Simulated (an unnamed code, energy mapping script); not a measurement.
# CrSe2 in the CdI2 structure: exchange couplings from total energies

Wanted: the magnetic order of CrSe2 in the CdI2 structure, its couplings and an estimate of its ordering temperature, by LDA+U (3.15 eV).

Calculated with the unnamed code; LDA with U = 3.15 eV on Cr d, ortho-atomic projectors; plane waves, U on orthogonalised atomic orbitals unless named otherwise, collinear spin, no spin–orbit coupling.

This is a report of a sequence of runs, with most program output left out.

### Step 1. Set-up

It takes space group P-3m1 (No. 164, trigonal). Conventional cell: a = 3.527 Å, b = 3.527 Å, c = 5.306 Å, α = 90.00°, β = 90.00°, γ = 120.00°. Nearest to Cr lie 6 Se at 2.49 Å. Nearest to Se lie 3 Cr at 2.49 Å. CdI2 prototype, lattice guessed from radii. Farther neighbours and most contacts between anions are not listed.

This cell was built for the study (CdI2 prototype, lattice guessed from radii), not taken from an experiment; the compound need not form in this structure.

The cell was relaxed beforehand in the unnamed code under PBEsol with U = 3.5 eV on Cr d, ortho-atomic projectors, D3(BJ) dispersion, from parallel moments.

The U corrects the self-interaction that lets semilocal functionals spread d and f electrons too far. Its value here is typed, not computed.

### Step 2. One set of occupation matrices for all orders

A corrected shell can settle in several orbital fillings. One parallel run, with an occupation width a fifth wider than the orders use, therefore is to supply the occupation matrices. All orders start from them.

input.yaml reads:

```yaml
crystal:
  lattice:
    - [3.527382759, 0.0, 0.0]
    - [-1.76369138, 3.054803079, 0.0]
    - [0.0, 0.0, 5.305672974]
  atoms:
    - { symbol: Cr, position: [0.0, 0.0, 0.0], spin: 3.0 }
    - { symbol: Se, position: [0.333333333, 0.666666667, 0.269304022] }
    - { symbol: Se, position: [0.666666667, 0.333333333, 0.730695978] }
magnetization:
  spin_polarized: true
kpoints:
  mp_grid: { grid: [10, 10, 6] }
hamiltonian:
  xc: lda
  hubbard:
    sites: [{ species: Cr, l: d, u_eff: 3.15 }]
    projectors: ortho-atomic
scf:
  occupations: { method: fermi_dirac, width: 0.06 }
output:
  eigenvalues: true
```

Launch:

```console
$ dft run input.yaml --threads 4 --pin off --max-ram 8192MiB --backend cpu --events-out ev --progress --plain --runs-dir out
```

Elapsed: 5.1 s, on 4 threads of Arm Neoverse V2, shared host; peak memory 0.5 GiB.

This step gave:

* final state: ferromagnetic
* electrons in the corrected shells: 4.904 e
* largest moment: 2.877 μB

### Step 3. Run 1 (parallel; cell A, 6 atoms)

The parallel order is the zero of energy for this cell and mesh.

input.yaml reads:

```yaml
crystal:
  lattice:
    - [-3.527382759, 0.0, 0.0]
    - [0.0, 0.0, -5.305672974]
    - [1.0e-09, -6.109606158, 0.0]
  atoms:
    - { symbol: Cr, position: [0.5, 0.0, 0.5], spin: 3.0 }
    - { symbol: Cr, position: [0.0, 0.0, 0.0], spin: 3.0 }
    - { symbol: Se, position: [0.500000001, 0.730695978, 0.166666666] }
    - { symbol: Se, position: [0.0, 0.730695978, 0.666666666] }
    - { symbol: Se, position: [0.0, 0.269304022, 0.333333334] }
    - { symbol: Se, position: [0.499999999, 0.269304022, 0.833333334] }
magnetization:
  spin_polarized: true
kpoints:
  mp_grid: { grid: [9, 6, 5] }
hamiltonian:
  xc: lda
  hubbard:
    sites:
      - { species: Cr, l: d, u_eff: 3.15 }
      - { site: 0, l: d, u_eff: 3.15, starting_ns: [{ spin: up, occupation_matrix: cr1_major }, { spin: down, occupation_matrix: cr1_minor }] }
      - { site: 1, l: d, u_eff: 3.15, starting_ns: [{ spin: up, occupation_matrix: cr1_major }, { spin: down, occupation_matrix: cr1_minor }] }
    projectors: ortho-atomic
    occupation_matrices:
      cr1_major:
        matrix:
          - [0.96, 0.0, 0.0, 0.0, 0.0]
          - [0.0, 0.705, 0.0, 0.0, -0.163]
          - [0.0, 0.0, 0.705, -0.163, 0.0]
          - [0.0, 0.0, -0.163, 0.851, 0.0]
          - [0.0, -0.163, 0.0, 0.0, 0.851]
      cr1_minor:
        matrix:
          - [0.078, 0.0, 0.0, 0.0, 0.0]
          - [0.0, 0.225, 0.0, 0.0, 0.101]
          - [0.0, 0.0, 0.225, 0.101, 0.0]
          - [0.0, 0.0, 0.101, 0.151, 0.0]
          - [0.0, 0.101, 0.0, 0.0, 0.151]
scf:
  occupations: { method: fermi_dirac, width: 0.05 }
output:
  eigenvalues: true
```

The job ended after 32 s (4 threads; peak memory 1.1 GiB).

Spin moment in the sphere by atom:

```csv
atom,spin moment in the sphere (μB)
Cr1,2.88
Cr2,2.88
Se3,-0.23
Se4,-0.23
Se5,-0.23
Se6,-0.23
```

The run ends ferromagnetic.

### Step 4. Run 2 (compensated +−; cell A, 6 atoms)

This order reverses 4 of the 6 neighbours at 3.53 Å, 0 of the 2 neighbours at 5.31 Å and 4 of the 6 neighbours at 6.11 Å, counted for an average magnetic atom.

Changes to input.yaml since step 3:

```diff
@@ -7,3 +7,3 @@
     - { symbol: Cr, position: [0.5, 0.0, 0.5], spin: 3.0 }
-    - { symbol: Cr, position: [0.0, 0.0, 0.0], spin: 3.0 }
+    - { symbol: Cr, position: [0.0, 0.0, 0.0], spin: -3.0 }
     - { symbol: Se, position: [0.500000001, 0.730695978, 0.166666666] }
@@ -22,3 +22,3 @@
       - { site: 0, l: d, u_eff: 3.15, starting_ns: [{ spin: up, occupation_matrix: cr1_major }, { spin: down, occupation_matrix: cr1_minor }] }
-      - { site: 1, l: d, u_eff: 3.15, starting_ns: [{ spin: up, occupation_matrix: cr1_major }, { spin: down, occupation_matrix: cr1_minor }] }
+      - { site: 1, l: d, u_eff: 3.15, starting_ns: [{ spin: up, occupation_matrix: cr1_minor }, { spin: down, occupation_matrix: cr1_major }] }
     projectors: ortho-atomic
```

Wall time 21 s (4 threads); peak memory 1.1 GiB.

Spin moment in the sphere by atom:

```csv
atom,spin moment in the sphere (μB)
Cr1,2.87
Cr2,-2.87
Se3,0.06
Se4,-0.06
Se5,-0.06
Se6,0.06
```

The run ends antiferromagnetic, 52.51 meV a magnetic atom above the parallel order of its cell (energies taken at zero occupation width, not the printed F).

### Step 5. Parallel start in cell B (6 atoms)

The parallel order again, as the reference for this cell.

This run holds the same structure in another cell (b 5.306 → 3.527 Å, c 6.110 → 10.611 Å, γ 90.0 → 120.0°).

input.yaml reads:

```yaml
crystal:
  lattice:
    - [3.527382759, 0.0, 0.0]
    - [-1.76369138, 3.054803079, 0.0]
    - [0.0, 0.0, 10.611345948]
  atoms:
    - { symbol: Cr, position: [0.0, 0.0, 0.0], spin: 3.0 }
    - { symbol: Cr, position: [0.0, 0.0, 0.5], spin: 3.0 }
    - { symbol: Se, position: [0.333333333, 0.666666667, 0.134652011] }
    - { symbol: Se, position: [0.333333333, 0.666666667, 0.634652011] }
    - { symbol: Se, position: [0.666666667, 0.333333333, 0.365347989] }
    - { symbol: Se, position: [0.666666667, 0.333333333, 0.865347989] }
magnetization:
  spin_polarized: true
kpoints:
  mp_grid: { grid: [10, 10, 3] }
hamiltonian:
  xc: lda
  hubbard:
    sites:
      - { species: Cr, l: d, u_eff: 3.15 }
      - { site: 0, l: d, u_eff: 3.15, starting_ns: [{ spin: up, occupation_matrix: cr1_major }, { spin: down, occupation_matrix: cr1_minor }] }
      - { site: 1, l: d, u_eff: 3.15, starting_ns: [{ spin: up, occupation_matrix: cr1_major }, { spin: down, occupation_matrix: cr1_minor }] }
    projectors: ortho-atomic
    occupation_matrices:
      cr1_major:
        matrix:
          - [0.96, 0.0, 0.0, 0.0, 0.0]
          - [0.0, 0.705, 0.0, 0.0, -0.163]
          - [0.0, 0.0, 0.705, -0.163, 0.0]
          - [0.0, 0.0, -0.163, 0.851, 0.0]
          - [0.0, -0.163, 0.0, 0.0, 0.851]
      cr1_minor:
        matrix:
          - [0.078, 0.0, 0.0, 0.0, 0.0]
          - [0.0, 0.225, 0.0, 0.0, 0.101]
          - [0.0, 0.0, 0.225, 0.101, 0.0]
          - [0.0, 0.0, 0.101, 0.151, 0.0]
          - [0.0, 0.101, 0.0, 0.0, 0.151]
scf:
  occupations: { method: fermi_dirac, width: 0.05 }
output:
  eigenvalues: true
```

It took 9.9 s on 4 threads; peak memory 0.73 GiB; 38 s of CPU time.

The run ends ferromagnetic. For each magnetic atom its energy differs from the parallel run of the first cell by -1.38 meV, an error that one common reference would have brought in.

### Step 6. Run 4 (compensated +−; cell B, 6 atoms)

This order reverses 0 of the 6 neighbours at 3.53 Å, 2 of the 2 neighbours at 5.31 Å and 0 of the 6 neighbours at 6.11 Å, counted for an average magnetic atom.

Changes to input.yaml since step 5:

```diff
@@ -7,3 +7,3 @@
     - { symbol: Cr, position: [0.0, 0.0, 0.0], spin: 3.0 }
-    - { symbol: Cr, position: [0.0, 0.0, 0.5], spin: 3.0 }
+    - { symbol: Cr, position: [0.0, 0.0, 0.5], spin: -3.0 }
     - { symbol: Se, position: [0.333333333, 0.666666667, 0.134652011] }
@@ -22,3 +22,3 @@
       - { site: 0, l: d, u_eff: 3.15, starting_ns: [{ spin: up, occupation_matrix: cr1_major }, { spin: down, occupation_matrix: cr1_minor }] }
-      - { site: 1, l: d, u_eff: 3.15, starting_ns: [{ spin: up, occupation_matrix: cr1_major }, { spin: down, occupation_matrix: cr1_minor }] }
+      - { site: 1, l: d, u_eff: 3.15, starting_ns: [{ spin: up, occupation_matrix: cr1_minor }, { spin: down, occupation_matrix: cr1_major }] }
     projectors: ortho-atomic
```

Wall time 5.1 s (4 threads); peak memory 0.72 GiB.

The run ends antiferromagnetic, 7.20 meV a magnetic atom below the parallel order of its cell (energies taken at zero occupation width, not the printed F).

### Step 7. Order 5: parallel, cell C of 6 atoms

A new cell needs its own zero of energy.

This run holds the same structure in another cell (b 3.527 → 6.110 Å, c 10.611 → 6.371 Å, α 90.0 → 118.7°, β 90.0 → 106.1°, γ 120.0 → 90.0°).

input.yaml reads:

```yaml
crystal:
  lattice:
    - [-3.527382759, 0.0, 0.0]
    - [-1.0e-09, 6.109606158, 0.0]
    - [1.76369138, -3.054803079, -5.305672974]
  atoms:
    - { symbol: Cr, position: [0.0, 0.0, 0.0], spin: 3.0 }
    - { symbol: Cr, position: [0.5, 0.5, 0.0], spin: 3.0 }
    - { symbol: Se, position: [0.86534799, 0.198681322, 0.730695978] }
    - { symbol: Se, position: [0.365347989, 0.698681322, 0.730695978] }
    - { symbol: Se, position: [0.13465201, 0.801318678, 0.269304022] }
    - { symbol: Se, position: [0.634652011, 0.301318678, 0.269304022] }
magnetization:
  spin_polarized: true
kpoints:
  mp_grid: { grid: [9, 6, 9] }
hamiltonian:
  xc: lda
  hubbard:
    sites:
      - { species: Cr, l: d, u_eff: 3.15 }
      - { site: 0, l: d, u_eff: 3.15, starting_ns: [{ spin: up, occupation_matrix: cr1_major }, { spin: down, occupation_matrix: cr1_minor }] }
      - { site: 1, l: d, u_eff: 3.15, starting_ns: [{ spin: up, occupation_matrix: cr1_major }, { spin: down, occupation_matrix: cr1_minor }] }
    projectors: ortho-atomic
    occupation_matrices:
      cr1_major:
        matrix:
          - [0.96, 0.0, 0.0, 0.0, 0.0]
          - [0.0, 0.705, 0.0, 0.0, -0.163]
          - [0.0, 0.0, 0.705, -0.163, 0.0]
          - [0.0, 0.0, -0.163, 0.851, 0.0]
          - [0.0, -0.163, 0.0, 0.0, 0.851]
      cr1_minor:
        matrix:
          - [0.078, 0.0, 0.0, 0.0, 0.0]
          - [0.0, 0.225, 0.0, 0.0, 0.101]
          - [0.0, 0.0, 0.225, 0.101, 0.0]
          - [0.0, 0.0, 0.101, 0.151, 0.0]
          - [0.0, 0.101, 0.0, 0.0, 0.151]
scf:
  occupations: { method: fermi_dirac, width: 0.05 }
output:
  eigenvalues: true
```

Elapsed: 38 s, on 4 threads; peak memory 1.6 GiB; 2.4 min of CPU time.

The run ends ferromagnetic. For each magnetic atom its energy differs from the parallel run of the first cell by -1.82 meV, an error that one common reference would have brought in.

### Step 8. Compensated +− start in cell C (6 atoms)

This order reverses 4 of the 6 neighbours at 3.53 Å, 2 of the 2 neighbours at 5.31 Å and 4 of the 6 neighbours at 6.11 Å, counted for an average magnetic atom.

Changes to input.yaml since step 7:

```diff
@@ -7,3 +7,3 @@
     - { symbol: Cr, position: [0.0, 0.0, 0.0], spin: 3.0 }
-    - { symbol: Cr, position: [0.5, 0.5, 0.0], spin: 3.0 }
+    - { symbol: Cr, position: [0.5, 0.5, 0.0], spin: -3.0 }
     - { symbol: Se, position: [0.86534799, 0.198681322, 0.730695978] }
@@ -22,3 +22,3 @@
       - { site: 0, l: d, u_eff: 3.15, starting_ns: [{ spin: up, occupation_matrix: cr1_major }, { spin: down, occupation_matrix: cr1_minor }] }
-      - { site: 1, l: d, u_eff: 3.15, starting_ns: [{ spin: up, occupation_matrix: cr1_major }, { spin: down, occupation_matrix: cr1_minor }] }
+      - { site: 1, l: d, u_eff: 3.15, starting_ns: [{ spin: up, occupation_matrix: cr1_minor }, { spin: down, occupation_matrix: cr1_major }] }
     projectors: ortho-atomic
```

It took 37 s on 4 threads; peak memory 1.6 GiB.

The run ends antiferromagnetic, 72.97 meV a magnetic atom above the parallel order of its cell (energies taken at zero occupation width, not the printed F).

### Step 9. Run 7 (parallel; cell D, 9 atoms)

input.yaml reads:

```yaml
crystal:
  lattice:
    - [0.0, 0.0, -5.305672974]
    - [-1.0e-09, 6.109606158, 0.0]
    - [5.291074139, -3.054803079, 0.0]
  atoms:
    - { symbol: Cr, position: [0.0, 0.0, 0.0], spin: 3.0 }
    - { symbol: Cr, position: [0.0, 0.333333333, 0.666666667], spin: 3.0 }
    - { symbol: Cr, position: [0.0, 0.666666667, 0.333333333], spin: 3.0 }
    - { symbol: Se, position: [0.730695978, 0.333333333, 0.0] }
    - { symbol: Se, position: [0.730695978, 0.666666667, 0.666666666] }
    - { symbol: Se, position: [0.730695978, 0.0, 0.333333333] }
    - { symbol: Se, position: [0.269304022, 0.333333333, 0.333333334] }
    - { symbol: Se, position: [0.269304022, 0.666666667, 0.0] }
    - { symbol: Se, position: [0.269304022, 0.0, 0.666666667] }
magnetization:
  spin_polarized: true
kpoints:
  mp_grid: { grid: [6, 6, 6] }
hamiltonian:
  xc: lda
  hubbard:
    sites:
      - { species: Cr, l: d, u_eff: 3.15 }
      - { site: 0, l: d, u_eff: 3.15, starting_ns: [{ spin: up, occupation_matrix: cr1_major }, { spin: down, occupation_matrix: cr1_minor }] }
      - { site: 1, l: d, u_eff: 3.15, starting_ns: [{ spin: up, occupation_matrix: cr1_major }, { spin: down, occupation_matrix: cr1_minor }] }
      - { site: 2, l: d, u_eff: 3.15, starting_ns: [{ spin: up, occupation_matrix: cr1_major }, { spin: down, occupation_matrix: cr1_minor }] }
    projectors: ortho-atomic
    occupation_matrices:
      cr1_major:
        matrix:
          - [0.96, 0.0, 0.0, 0.0, 0.0]
          - [0.0, 0.705, 0.0, 0.0, -0.163]
          - [0.0, 0.0, 0.705, -0.163, 0.0]
          - [0.0, 0.0, -0.163, 0.851, 0.0]
          - [0.0, -0.163, 0.0, 0.0, 0.851]
      cr1_minor:
        matrix:
          - [0.078, 0.0, 0.0, 0.0, 0.0]
          - [0.0, 0.225, 0.0, 0.0, 0.101]
          - [0.0, 0.0, 0.225, 0.101, 0.0]
          - [0.0, 0.0, 0.101, 0.151, 0.0]
          - [0.0, 0.101, 0.0, 0.0, 0.151]
scf:
  occupations: { method: fermi_dirac, width: 0.05 }
output:
  eigenvalues: true
```

Elapsed: 23 s, on 4 threads; peak memory 1.2 GiB; 89 s of CPU time.

The run ends ferromagnetic. For each magnetic atom its energy differs from the parallel run of the first cell by -1.26 meV, an error that one common reference would have brought in.

### Step 10. Uncompensated ++− start in cell D (9 atoms)

This order reverses 4 of the 6 neighbours at 3.53 Å, 0 of the 2 neighbours at 5.31 Å and 0 of the 6 neighbours at 6.11 Å, counted for an average magnetic atom.

Changes to input.yaml since step 9:

```diff
@@ -8,3 +8,3 @@
     - { symbol: Cr, position: [0.0, 0.333333333, 0.666666667], spin: 3.0 }
-    - { symbol: Cr, position: [0.0, 0.666666667, 0.333333333], spin: 3.0 }
+    - { symbol: Cr, position: [0.0, 0.666666667, 0.333333333], spin: -3.0 }
     - { symbol: Se, position: [0.730695978, 0.333333333, 0.0] }
@@ -26,3 +26,3 @@
       - { site: 1, l: d, u_eff: 3.15, starting_ns: [{ spin: up, occupation_matrix: cr1_major }, { spin: down, occupation_matrix: cr1_minor }] }
-      - { site: 2, l: d, u_eff: 3.15, starting_ns: [{ spin: up, occupation_matrix: cr1_major }, { spin: down, occupation_matrix: cr1_minor }] }
+      - { site: 2, l: d, u_eff: 3.15, starting_ns: [{ spin: up, occupation_matrix: cr1_minor }, { spin: down, occupation_matrix: cr1_major }] }
     projectors: ortho-atomic
```

Run time: 25 s. Hardware: 4 threads; peak memory 1.2 GiB.

The run ends ferrimagnetic, 71.17 meV a magnetic atom above the parallel order of its cell (energies taken at zero occupation width, not the printed F).

### Step 11. The fit

Each energy difference is a sum of couplings weighted by the pairs that the order reverses. A few near shells are fitted to the differences by least squares. Energies are those extrapolated to zero occupation width, not the free energies F.

The orders side by side; each is measured from the parallel order in the same cell and on the same mesh:

```csv
order,atoms,energy (meV a magnetic atom),moments (μB),moments kept as typed,"opposed neighbours at 3.53, 5.31, 6.11 Å"
parallel in cell A,6,0.00,2.88,yes,"0, 0, 0"
compensated +− in cell A,6,52.51,2.87,yes,"4, 0, 4"
parallel in cell B,6,0.00,2.88,yes,"0, 0, 0"
compensated +− in cell B,6,-7.20,2.96,yes,"0, 2, 0"
parallel in cell C,6,0.00,2.88,yes,"0, 0, 0"
compensated +− in cell C,6,72.97,2.85,yes,"4, 2, 4"
parallel in cell D,9,0.00,2.87,yes,"0, 0, 0"
uncompensated ++− in cell D,9,71.17,2.82 to 2.85,yes,"4, 0, 0"
```

Couplings from the energies, with E = −Σ J e·e over ordered pairs:

```csv
pair,distance (Å),neighbours,J (meV)
Cr–Cr,3.53,6,8.90
Cr–Cr,5.31,2,0.505
Cr–Cr,6.11,6,-1.18
```

These orders cannot tell some unfitted shells from fitted ones: the value at 3.53 Å holds J(3.53) + J(7.05) + 2 J(8.83), the value at 5.31 Å holds J(5.31) + 6 J(8.83) and the value at 6.11 Å holds J(6.11) − J(7.05) − 2 J(8.83); other unfitted shells add to the values wholly or in part.

Adding the shell at 6.37 Å gives 11, 3.4, -2.3 and -0.86 meV, an exact solve that tests nothing.

Limits of this fit: it misses the energies by up to 9.2 meV, so no temperature is drawn; it ranks the two lowest orders otherwise than their energies do.

### Step 12. Against another level

The first set of orders, under LDA+U (0.7 eV), took 13 min of CPU time summed over its finished orders (seed run apart), these 12 min.

```csv
quantity,this set,first set
"J at 3.53 Å, meV",8.90,8.60
"J at 5.31 Å, meV",0.505,6.25
"J at 6.11 Å, meV",-1.18,-1.22
```

The coupling that led in the first set goes from 8.60 to 8.90 meV.

### Step 13. Summary of results

* lowest order tried: compensated +− in cell B
* largest fitted value (a combination of shells), Cr–Cr at 3.53 Å: 8.90 meV

What this shows: Of the orders tried, CrSe2 in the CdI2 structure prefers the order “compensated +− in cell B” under LDA+U (3.15 eV), with 0 of 6 neighbours at 3.53 Å, 2 of 2 neighbours at 5.31 Å and 0 of 6 neighbours at 6.11 Å opposed. The coupling at 3.53 Å is 1.0 times that of the first set, at 0.95 times the CPU time. The largest fitted value is 8.9 meV, at 3.53 Å. It is a combination of shells that these orders cannot split, so neither its size nor its sign can be laid on that pair alone. The orders also reverse pairs at 6.37 and 7.05 Å, which are not fitted, so the fitted values hold their part too. With 4 differences for 3 couplings the fit misses by 9.2 meV at most, which is not small: farther shells, terms beyond the Heisenberg form or the mesh can cause that. In the fitted orders moments change by up to 2.8 % against the parallel run of the same cell, so their size stays put. Every order is gapless on its mesh at this level. In a metal exchange reaches farther, and a short model of fixed moments is less apt; where the compound is in fact an insulator, these couplings come from a wrongly metallic state. The cell was built from a prototype and relaxed; a distortion that needs a larger cell, or another structure that the compound may prefer, is not captured.

1 further run of the session is left out of this account and of its counts and ranges: runs hit by known faults of a program or its files, repeats, responses too ill-conditioned to give a U, cells squeezed past sense, harmless faults, or fits whose shells could not be counted again from the structure.

[Logs and program files are shortened in this print: banners, set-up blocks, solver, clock and traceback lines can be left out without a mark of their own.]

[Logs are printed without paths, hosts, clocks, repeated set-up lines and the standing remarks that a program may print on its own settings, such as how far it seeks lower states.]

[Hosts, paths, dates, database ids (printed as entryN), source tags and the programs' standing remarks are cut or masked in the printed files.]

[Where a cell is said to come from a database of computed structures, the database is the Materials Project.]
